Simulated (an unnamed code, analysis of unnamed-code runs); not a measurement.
# BaH2(011): segregation of V_Ba, part 2 of 3

How does the energy of V_Ba change with depth under the (011) face of BaH2? Model: a cell of 48 host atoms with 1 Ba taken out, a symmetric slab with vacuum.

unnamed code; plane-wave PAW DFT, PBEsol and LDA; a slab with vacuum, neutral defects.

So far. Step 2 (The clean slab): On a dense mesh the slab's energy differs by 11 meV an atom, so the sampling is kept; the layers are compared at one sampling, where most of this error should cancel, which was not tested. Step 3 (Does the supercell reconstruct?): Atoms end at most 0.02 Å from the small cell's positions, so the small cell's structure is at least a local minimum.

## 4. The defect, layer by layer

Level of this step: plane-wave PAW DFT, PBEsol, periodic cell with vacuum; relaxation of a neutral defect in a slab (unnamed code).

Each layer's defect is relaxed from random displacements, at more than one total moment, because the electrons or holes left behind may pair or not. Layer 1 is shown in full.

File layer1_M0.relax/input.yaml:

```yaml
crystal:
  lattice:
    - [8.356586, 0.0, 0.0]
    - [0.0, 10.444517, 0.0]
    - [0.0, 0.0, 22.0]
  atoms:
    - { symbol: Ba, position: [0.12582574, 0.05544634, 0.6812067] }
    - { symbol: Ba, position: [0.12573733, 0.61417998, 0.46962767] }
    - { symbol: Ba, position: [0.37575181, 0.5197429, 0.31933383] }
    - { symbol: Ba, position: [0.37585246, 0.96105381, 0.53071929] }
    - { symbol: Ba, position: [0.12585115, 0.23005308, 0.41002576] }
    - { symbol: Ba, position: [0.12604179, 0.67835922, 0.64587242] }
    - { symbol: Ba, position: [0.37588167, 0.34522639, 0.59040724] }
    - { symbol: Ba, position: [0.37593774, 0.89697623, 0.35449248] }
    - { symbol: H, position: [0.12599643, 0.29179182, 0.66382586] }
    - { symbol: H, position: [0.1255578, 0.87237063, 0.44983252] }
    - { symbol: H, position: [0.37598219, 0.2833282, 0.33663523] }
    - { symbol: H, position: [0.37589395, 0.70287621, 0.55057056] }
    - { symbol: H, position: [0.12581237, 0.70372425, 0.30812598] }
    - { symbol: H, position: [0.12603822, 0.16060859, 0.54095974] }
    - { symbol: H, position: [0.37562882, 0.87136438, 0.6923066] }
    - { symbol: H, position: [0.37575787, 0.41499967, 0.45919799] }
    - { symbol: H, position: [0.37594491, 0.54527794, 0.66383409] }
    - { symbol: H, position: [0.3758762, 0.08078016, 0.43040391] }
    - { symbol: H, position: [0.12590575, 0.02994918, 0.33659204] }
    - { symbol: H, position: [0.12591263, 0.49450739, 0.56997911] }
    - { symbol: H, position: [0.37584192, 0.10365856, 0.62647725] }
    - { symbol: H, position: [0.3758495, 0.67589878, 0.40666846] }
    - { symbol: H, position: [0.12544255, 0.47147006, 0.3738571] }
    - { symbol: H, position: [0.12594217, 0.89954026, 0.59380939] }
    - { symbol: Ba, position: [0.62595014, 0.61417191, 0.46962009] }
    - { symbol: Ba, position: [0.87571777, 0.51979326, 0.31902676] }
    - { symbol: Ba, position: [0.87585116, 0.96111599, 0.53081326] }
    - { symbol: Ba, position: [0.62599893, 0.2300209, 0.41001722] }
    - { symbol: Ba, position: [0.62584553, 0.67840529, 0.64584373] }
    - { symbol: Ba, position: [0.87581797, 0.34529788, 0.59045272] }
    - { symbol: Ba, position: [0.87596788, 0.89689137, 0.35455221] }
    - { symbol: H, position: [0.62565287, 0.29169976, 0.66383721] }
    - { symbol: H, position: [0.62604246, 0.87237539, 0.44984018] }
    - { symbol: H, position: [0.87593964, 0.28352038, 0.33662865] }
    - { symbol: H, position: [0.87579914, 0.70293154, 0.55050894] }
    - { symbol: H, position: [0.625765, 0.70373545, 0.30815929] }
    - { symbol: H, position: [0.62581245, 0.16067018, 0.54089169] }
    - { symbol: H, position: [0.87579331, 0.8716917, 0.69203995] }
    - { symbol: H, position: [0.87581721, 0.41440349, 0.45971366] }
    - { symbol: H, position: [0.87593657, 0.54552563, 0.66386149] }
    - { symbol: H, position: [0.87597438, 0.08072061, 0.43046687] }
    - { symbol: H, position: [0.62597114, 0.02992656, 0.33657981] }
    - { symbol: H, position: [0.62574728, 0.494557, 0.56998766] }
    - { symbol: H, position: [0.87574519, 0.10391572, 0.62660489] }
    - { symbol: H, position: [0.87586625, 0.67547645, 0.40646289] }
    - { symbol: H, position: [0.62599037, 0.47140632, 0.37387419] }
    - { symbol: H, position: [0.62573799, 0.89966726, 0.5938412] }
basis:
  ecutwfc: 420
  xc_grid: 2
hamiltonian:
  xc: pbesol
kpoints:
  mp_grid: { grid: [1, 1, 1] }
scf:
  occupations: { method: fermi_dirac, width: 0.01 }
  max_iter: 100
output:
  forces: true
relax:
  f_tol: 0.03
  max_steps: 90
  random_displacement: { amplitude: 0.05, seed: 8131 }
```

On the command line:

```
dft run input.yaml --threads 4 --pin off --max-ram 15073MiB --backend cpu --events-out ev --progress --plain --runs-dir out
```

Numbers of over 12 decimals in the logs are rounded to 6 here.

Log:

```text
[...]
Crystal: 47 atoms, lattice volume = 1920.171 Å³
Basis set: ecut = 420 eV, 37545 PW (Γ), exchange–correlation on 120×144×300 points (8 copies of the dense FFT grid, shifted against one another)
Bands: 138, of which v1, the nominal top of the filled ones, is band 91 counted from 1 (90 counted from 0)
Symmetry: 1 space group operations
k-points: 1
[...]
SCF iter   1: F=—  HF=-88454.313152 eV  |F-HF|=—  |Δ(HF+E_count)|=         —  Δρ=6.35e-3  dr2=1.44e0  ethr=1.77e-3  ⟨swp⟩=10.0  Hψ=840  notcnv=0  defer=23
[...]
SCF iter  12: F=-88453.948382 eV  HF=-88453.948393 eV  |F-HF|=1.17e-5  |Δ(HF+E_count)|=   3.21e-5  Δρ=1.79e-5  dr2=1.57e-5  ethr=1.24e-8  ⟨swp⟩=3.0  Hψ=354  notcnv=0
SCF 1 converged in 12 iterations: F = -88453.948382 eV  dr2 = 1.57e-5
[...]
relax step   1: F+E_penalty+E_count = -88453.94838175 eV  Δ(F+E_penalty+E_count) = +0.000e0 eV  max|allowed force component| = 4.586e-1 eV/Å  Δτ_max = 0.0000 Å  (12 SCF iters, dr2 threshold 2.25e-5 eV, accepted)
[... from here on, the SCF cycles and remarks between the steps are left out, and one step in 2 is shown ...]
relax step   2: F+E_penalty+E_count = -88454.34688203 eV  Δ(F+E_penalty+E_count) = -3.985e-1 eV  max|allowed force component| = 4.492e-1 eV/Å  Δτ_max = 0.1950 Å  (10 SCF iters, dr2 threshold 1.31e-5 eV, accepted)
relax step   4: F+E_penalty+E_count = -88454.90229768 eV  Δ(F+E_penalty+E_count) = -2.019e-1 eV  max|allowed force component| = 2.470e-1 eV/Å  Δτ_max = 0.1951 Å  (7 SCF iters, dr2 threshold 3.94e-5 eV, accepted)
relax step   6: F+E_penalty+E_count = -88455.20632235 eV  Δ(F+E_penalty+E_count) = -1.387e-1 eV  max|allowed force component| = 3.993e-1 eV/Å  Δτ_max = 0.1955 Å  (7 SCF iters, dr2 threshold 7.37e-5 eV, accepted)
relax step   8: F+E_penalty+E_count = -88455.47414260 eV  Δ(F+E_penalty+E_count) = -1.357e-1 eV  max|allowed force component| = 4.335e-1 eV/Å  Δτ_max = 0.1929 Å  (8 SCF iters, dr2 threshold 1.00e-4 eV, accepted)
relax step  10: F+E_penalty+E_count = -88455.83164701 eV  Δ(F+E_penalty+E_count) = -2.062e-1 eV  max|allowed force component| = 3.878e-1 eV/Å  Δτ_max = 0.1962 Å  (7 SCF iters, dr2 threshold 1.00e-4 eV, accepted)
relax step  12: F+E_penalty+E_count = -88456.73848947 eV  Δ(F+E_penalty+E_count) = -5.650e-1 eV  max|allowed force component| = 1.504e0 eV/Å  Δτ_max = 0.1999 Å  (6 SCF iters, dr2 threshold 1.00e-4 eV, accepted)
relax step  14: F+E_penalty+E_count = -88456.26563355 eV  Δ(F+E_penalty+E_count) = +1.191e0 eV  max|allowed force component| = 1.429e1 eV/Å  Δτ_max = 0.1949 Å  (5 SCF iters, dr2 threshold 1.00e-4 eV, rejected (line search))
relax step  16: F+E_penalty+E_count = -88457.67561622 eV  Δ(F+E_penalty+E_count) = -5.246e-2 eV  max|allowed force component| = 2.155e-1 eV/Å  Δτ_max = 0.0983 Å  (4 SCF iters, dr2 threshold 1.00e-4 eV, accepted)
relax step  18: F+E_penalty+E_count = -88457.71502616 eV  Δ(F+E_penalty+E_count) = -1.780e-2 eV  max|allowed force component| = 1.018e-1 eV/Å  Δτ_max = 0.1163 Å  (5 SCF iters, dr2 threshold 6.26e-6 eV, accepted)
relax step  20: F+E_penalty+E_count = -88457.75902581 eV  Δ(F+E_penalty+E_count) = -2.170e-2 eV  max|allowed force component| = 6.901e-1 eV/Å  Δτ_max = 0.1947 Å  (6 SCF iters, dr2 threshold 3.07e-6 eV, accepted)
relax step  22: F+E_penalty+E_count = -88457.94376616 eV  Δ(F+E_penalty+E_count) = -1.364e-1 eV  max|allowed force component| = 3.799e-1 eV/Å  Δτ_max = 0.1949 Å  (5 SCF iters, dr2 threshold 1.00e-4 eV, accepted)
relax step  24: F+E_penalty+E_count = -88458.06792923 eV  Δ(F+E_penalty+E_count) = -7.544e-2 eV  max|allowed force component| = 5.006e-1 eV/Å  Δτ_max = 0.1276 Å  (5 SCF iters, dr2 threshold 1.00e-4 eV, accepted)
relax step  26: F+E_penalty+E_count = -88458.15231515 eV  Δ(F+E_penalty+E_count) = -1.488e-2 eV  max|allowed force component| = 1.017e0 eV/Å  Δτ_max = 0.1938 Å  (5 SCF iters, dr2 threshold 1.00e-4 eV, accepted)
relax step  28: F+E_penalty+E_count = -88458.26288131 eV  Δ(F+E_penalty+E_count) = -5.338e-2 eV  max|allowed force component| = 1.562e-1 eV/Å  Δτ_max = 0.0824 Å  (6 SCF iters, dr2 threshold 2.11e-6 eV, accepted)
relax step  30: F+E_penalty+E_count = -88458.30837100 eV  Δ(F+E_penalty+E_count) = -1.568e-2 eV  max|allowed force component| = 1.307e-1 eV/Å  Δτ_max = 0.0969 Å  (4 SCF iters, dr2 threshold 9.40e-5 eV, accepted)
relax step  32: F+E_penalty+E_count = -88458.33029300 eV  Δ(F+E_penalty+E_count) = -8.561e-3 eV  max|allowed force component| = 1.182e-1 eV/Å  Δτ_max = 0.1975 Å  (7 SCF iters, accepted)
relax step  34: F+E_penalty+E_count = -88458.33931675 eV  Δ(F+E_penalty+E_count) = -3.437e-3 eV  max|allowed force component| = 1.889e-1 eV/Å  Δτ_max = 0.1517 Å  (5 SCF iters, dr2 threshold 2.11e-5 eV, accepted)
relax step  36: F+E_penalty+E_count = -88458.34557658 eV  Δ(F+E_penalty+E_count) = -6.260e-3 eV  max|allowed force component| = 1.658e-1 eV/Å  Δτ_max = 0.0962 Å  (7 SCF iters, accepted)
relax step  38: F+E_penalty+E_count = -88458.35723819 eV  Δ(F+E_penalty+E_count) = -7.205e-3 eV  max|allowed force component| = 1.435e-1 eV/Å  Δτ_max = 0.1474 Å  (5 SCF iters, dr2 threshold 1.74e-5 eV, accepted)
relax step  40: F+E_penalty+E_count = -88458.37413263 eV  Δ(F+E_penalty+E_count) = -6.426e-3 eV  max|allowed force component| = 3.959e-1 eV/Å  Δτ_max = 0.1908 Å  (5 SCF iters, dr2 threshold 4.96e-5 eV, accepted)
relax step  42: F+E_penalty+E_count = -88458.39949489 eV  Δ(F+E_penalty+E_count) = -1.104e-2 eV  max|allowed force component| = 2.737e-1 eV/Å  Δτ_max = 0.1950 Å  (6 SCF iters, dr2 threshold 1.17e-6 eV, accepted)
relax step  44: F+E_penalty+E_count = -88458.40232530 eV  Δ(F+E_penalty+E_count) = +4.220e-3 eV  max|allowed force component| = 9.986e-2 eV/Å  Δτ_max = 0.0332 Å  (6 SCF iters, rejected (line search))
relax step  46: F+E_penalty+E_count = -88458.41007412 eV  Δ(F+E_penalty+E_count) = -1.333e-3 eV  max|allowed force component| = 1.016e-2 eV/Å  Δτ_max = 0.0567 Å  (6 SCF iters, accepted)
SCF converged after 6 iterations
Free energy (F): -88458.410074 eV
[...]
Internal energy: -88458.410074 eV  (E = F + TS)
E sigma→0 (E₀):  -88458.410074 eV
Fermi energy:    1.320207 eV
[...]
--- Forces (eV/Å), atoms counted from 1 ---
  atom   1  Ba     0.00115573     0.00581429     0.00246802
  atom   2  Ba     0.00166535    -0.00254092     0.00571537
  [... 1 atom left out ...]
  atom   4  Ba     0.00045326    -0.00265132     0.00163804
  [... 10 atoms left out ...]
  atom  15  H      0.00152354    -0.00298452     0.00029608
  [... 5 atoms left out ...]
  atom  21  H      0.00275161    -0.00140225     0.00277059
  [... 5 atoms left out ...]
  atom  27  Ba    -0.00306325     0.00503834     0.00175159
  [... 1 atom left out ...]
  atom  29  Ba    -0.00705156    -0.00589951     0.00867997
  [... 2 atoms left out ...]
  atom  32  H      0.00345283    -0.00288732    -0.00913028
  [... 4 atoms left out ...]
  atom  37  H     -0.00064291     0.00009332     0.00063241
  atom  38  H     -0.00208186    -0.00093307    -0.00138143
  [... 5 atoms left out ...]
  atom  44  H     -0.00091886     0.00187069    -0.00063708
  [... 2 atoms left out ...]
  atom  47  H      0.00198751     0.00630658    -0.00488925
  max |Σ_I F_I| component: 5.23e-5 eV/Å
--- Relaxed structure (46 steps of the walk, 43 accepted, 0 SCFs on fresh bases) ---
  F+E_penalty+E_count = -88458.41007412 eV   max|allowed force component| = 1.016e-2 eV/Å
  atoms:
    - { symbol: Ba, position: [0.139700, 0.043333, 0.679021] }
    - { symbol: Ba, position: [0.131047, 0.616963, 0.468005] }
    [... 1 atom left out ...]
    - { symbol: Ba, position: [0.391239, 0.954319, 0.529201] }
    [... 10 atoms left out ...]
    - { symbol: H, position: [0.348455, 0.819654, 0.691214] }
    [... 5 atoms left out ...]
    - { symbol: H, position: [0.380687, 0.103588, 0.620695] }
    [... 5 atoms left out ...]
    - { symbol: Ba, position: [0.880820, 0.962111, 0.534002] }
    [... 1 atom left out ...]
    - { symbol: Ba, position: [0.646122, 0.703420, 0.649615] }
    [... 2 atoms left out ...]
    - { symbol: H, position: [0.349160, 0.471667, 0.685583] }
    [... 4 atoms left out ...]
    - { symbol: H, position: [0.633802, 0.185689, 0.529452] }
    - { symbol: H, position: [0.910479, 0.846527, 0.665427] }
    [... 5 atoms left out ...]
    - { symbol: H, position: [0.893476, 0.115089, 0.626393] }
    [... 2 atoms left out ...]
    - { symbol: H, position: [0.635753, 0.830158, 0.558730] }
```

Wall time 3.2 min (4 threads of Arm Neoverse V1, shared host); peak memory 1.3 GiB.

Step by step (22 of 46):

| step | energy less that of the first step (eV) | largest force component (eV/Å) |
| --- | --- | --- |
| 1 | 0.0000 | 0.4586 |
| 3 | -0.7520 | 0.2986 |
| 5 | -1.1193 | 0.3283 |
| 7 | -1.3901 | 0.4357 |
| 10 | -1.8833 | 0.3878 |
| 12 | -2.7901 | 1.5042 |
| 14 | -2.3173 | 14.2908 |
| 16 | -3.7272 | 0.2155 |
| 18 | -3.7666 | 0.1018 |
| 20 | -3.8106 | 0.6901 |
| 22 | -3.9954 | 0.3799 |
| 25 | -4.1891 | 0.5786 |
| 27 | -4.2611 | 0.1839 |
| 29 | -4.3443 | 0.3610 |
| 31 | -4.3733 | 0.0417 |
| 33 | -4.3875 | 0.1451 |
| 35 | -4.3807 | 0.1766 |
| 37 | -4.4017 | 0.1504 |
| 40 | -4.4258 | 0.3959 |
| 42 | -4.4511 | 0.2737 |
| 44 | -4.4539 | 0.0999 |
| 46 | -4.4617 | 0.0102 |

Relaxation steps 14, 35, 44 were tried and not accepted.

The atoms that moved most (Å, from the sites as typed, ahead of the random displacement, the mean shift of all atoms taken out):

```csv
atom,dx,dy,dz,length
H32,-2.307,1.876,0.487,3.013
H17,-0.810,-1.322,0.441,1.611
H47,0.087,-0.730,-0.764,1.060
H38,0.294,-0.267,-0.577,0.700
H15,-0.223,-0.544,-0.015,0.588
H43,-0.040,-0.040,0.358,0.362
H37,0.071,0.257,-0.243,0.361
Ba7,0.016,-0.186,-0.308,0.361
```

The atoms nearest to the centre after the run:

```csv
atom,distance (Å)
H21,2.494
H44,2.618
H38,3.247
H15,3.388
H47,3.579
H37,3.607
Ba29,3.745
Ba27,3.999
Ba4,4.018
```

Among the atoms that came to bonding distance: H32–H17 0.81 Å (from 3.37).

All relaxations:

```
layer  depth (Å)  moment (μB)    outcome  structures computed  largest displacement from the input (Å)     time
    1       0.24            0  converged                   46                                     3.01  3.2 min
    1       0.24            2  converged                   18                                     1.74  3.9 min
    2       1.02            0  converged                   48                                     2.06  3.6 min
    2       1.02            2  converged                   46                                     3.20  9.9 min
    3       2.24            0  converged                   53                                     3.43  3.9 min
    3       2.24            2  converged                   17                                     1.77  4.8 min
    4       3.55            0  converged                   36                                     3.50  3.1 min
    4       3.55            2  converged                   34                                     3.04  7.7 min
```

The relaxation ends 95 meV an atom lower than the displaced start, with a largest force component of 0.010 eV/Å.

## 5. Energies and states

Single points on the relaxed structures give the energies, all at one sampling, and show where the defect's states lie.

File layer1_M0.point.pbesol/input.yaml:

```yaml
crystal:
  lattice:
    - [8.356586, 0.0, 0.0]
    - [0.0, 10.444517, 0.0]
    - [0.0, 0.0, 22.0]
  atoms:
    - { symbol: Ba, position: [0.13969987, 0.04333295, 0.67902119] }
    - { symbol: Ba, position: [0.13104736, 0.61696327, 0.46800544] }
[... 12 atom lines left out ...]
    - { symbol: H, position: [0.34845536, 0.81965364, 0.69121351] }
[... 5 atom lines left out ...]
    - { symbol: H, position: [0.38068674, 0.10358833, 0.62069519] }
[... 15 atom lines left out ...]
    - { symbol: H, position: [0.63380234, 0.18568882, 0.52945152] }
    - { symbol: H, position: [0.91047853, 0.84652708, 0.66542674] }
[... 5 atom lines left out ...]
    - { symbol: H, position: [0.89347639, 0.11508852, 0.62639332] }
[... 2 atom lines left out ...]
    - { symbol: H, position: [0.63575279, 0.8301584, 0.55872985] }
basis:
  ecutwfc: 420
  xc_grid: 2
hamiltonian:
  xc: pbesol
kpoints:
  mp_grid: { grid: [1, 1, 1] }
scf:
  occupations: { method: fermi_dirac, width: 0.01 }
  max_iter: 80
output:
  forces: true
  eigenvalues: true
  eigenstates: { localisation: true }
  populations: true
checkpoint:
  write: "../layer1_M0.point.pbesol.run"
  compress: false
  write_wavefunctions: false
  write_every: 100000
```

Log:

```text
[...]
Crystal: 47 atoms, lattice volume = 1920.171 Å³
Basis set: ecut = 420 eV, 37545 PW (Γ), exchange–correlation on 120×144×300 points (8 copies of the dense FFT grid, shifted against one another)
Bands: 138, of which v1, the nominal top of the filled ones, is band 91 counted from 1 (90 counted from 0)
Symmetry: 1 space group operations
[...]
k-points: 1
[...]
SCF iter   1: F=—  HF=-88458.527225 eV  |F-HF|=—  |Δ(HF+E_count)|=         —  Δρ=4.66e-3  dr2=5.04e-1  ethr=1.77e-3  ⟨swp⟩=11.0  Hψ=861  notcnv=0  defer=28
[...]
SCF iter   8: F=-88458.410074 eV  HF=-88458.410074 eV  |F-HF|=7.42e-9  |Δ(HF+E_count)|=   1.66e-7  Δρ=7.00e-7  dr2=2.27e-8  ethr=5.49e-11  ⟨swp⟩=23.0  Hψ=1101  notcnv=0
SCF 1 converged in 8 iterations: F = -88458.410074 eV  dr2 = 2.27e-8
[...]
SCF converged after 8 iterations
Free energy (F): -88458.410074 eV
[...]
Internal energy: -88458.410074 eV  (E = F + TS)
E sigma→0 (E₀):  -88458.410074 eV
Fermi energy:    1.320228 eV
[...]
--- Forces (eV/Å), atoms counted from 1 ---
  atom   1  Ba     0.00115423     0.00581254     0.00241998
  atom   2  Ba     0.00166041    -0.00253882     0.00572148
  [... 1 atom left out ...]
  atom   4  Ba     0.00048109    -0.00264166     0.00165231
  [... 10 atoms left out ...]
  atom  15  H      0.00152117    -0.00297395     0.00030591
  [... 5 atoms left out ...]
  atom  21  H      0.00275080    -0.00141171     0.00280605
  [... 5 atoms left out ...]
  atom  27  Ba    -0.00309079     0.00504058     0.00175198
  [... 1 atom left out ...]
  atom  29  Ba    -0.00705756    -0.00587485     0.00862391
  [... 7 atoms left out ...]
  atom  37  H     -0.00064550     0.00007950     0.00064835
  atom  38  H     -0.00208483    -0.00092899    -0.00136481
  [... 5 atoms left out ...]
  atom  44  H     -0.00091753     0.00185688    -0.00060443
  [... 2 atoms left out ...]
  atom  47  H      0.00199651     0.00631572    -0.00485139
  max |Σ_I F_I| component: 3.24e-5 eV/Å
--- Band table (eV) ---
[...]
--- Löwdin populations: 47 sites ---
  site symbol       q [e]
     0     Ba      8.3913
     1     Ba      8.4897
  [... 1 atom left out ...]
     3     Ba      8.4452
  [... 10 atoms left out ...]
    14      H      1.6615
  [... 5 atoms left out ...]
    20      H      1.6524
  [... 5 atoms left out ...]
    26     Ba      8.4463
  [... 1 atom left out ...]
    28     Ba      8.4092
  [... 7 atoms left out ...]
    36      H      1.6252
    37      H      1.6448
  [... 5 atoms left out ...]
    43      H      1.6528
  [... 2 atoms left out ...]
    46      H      1.6577
  spilling = 0.022355 (of n_electrons = 182.000000)
```

Run time: 9.8 s. Hardware: 4 threads; peak memory 1.3 GiB.

(Continued in part 3 of 3.)

[Logs are printed without paths, hosts, clocks, repeated set-up lines and the standing remarks that a program may print on its own settings, such as how far it seeks lower states.]

[Hosts, paths, dates, database ids (printed as entryN), source tags and the programs' standing remarks are cut or masked in the printed files.]

[Maps of the electrostatic potential energy from the unnamed code leave out the sawtooth potential of an applied field or a dipole correction, so their vacuum need not be flat.]
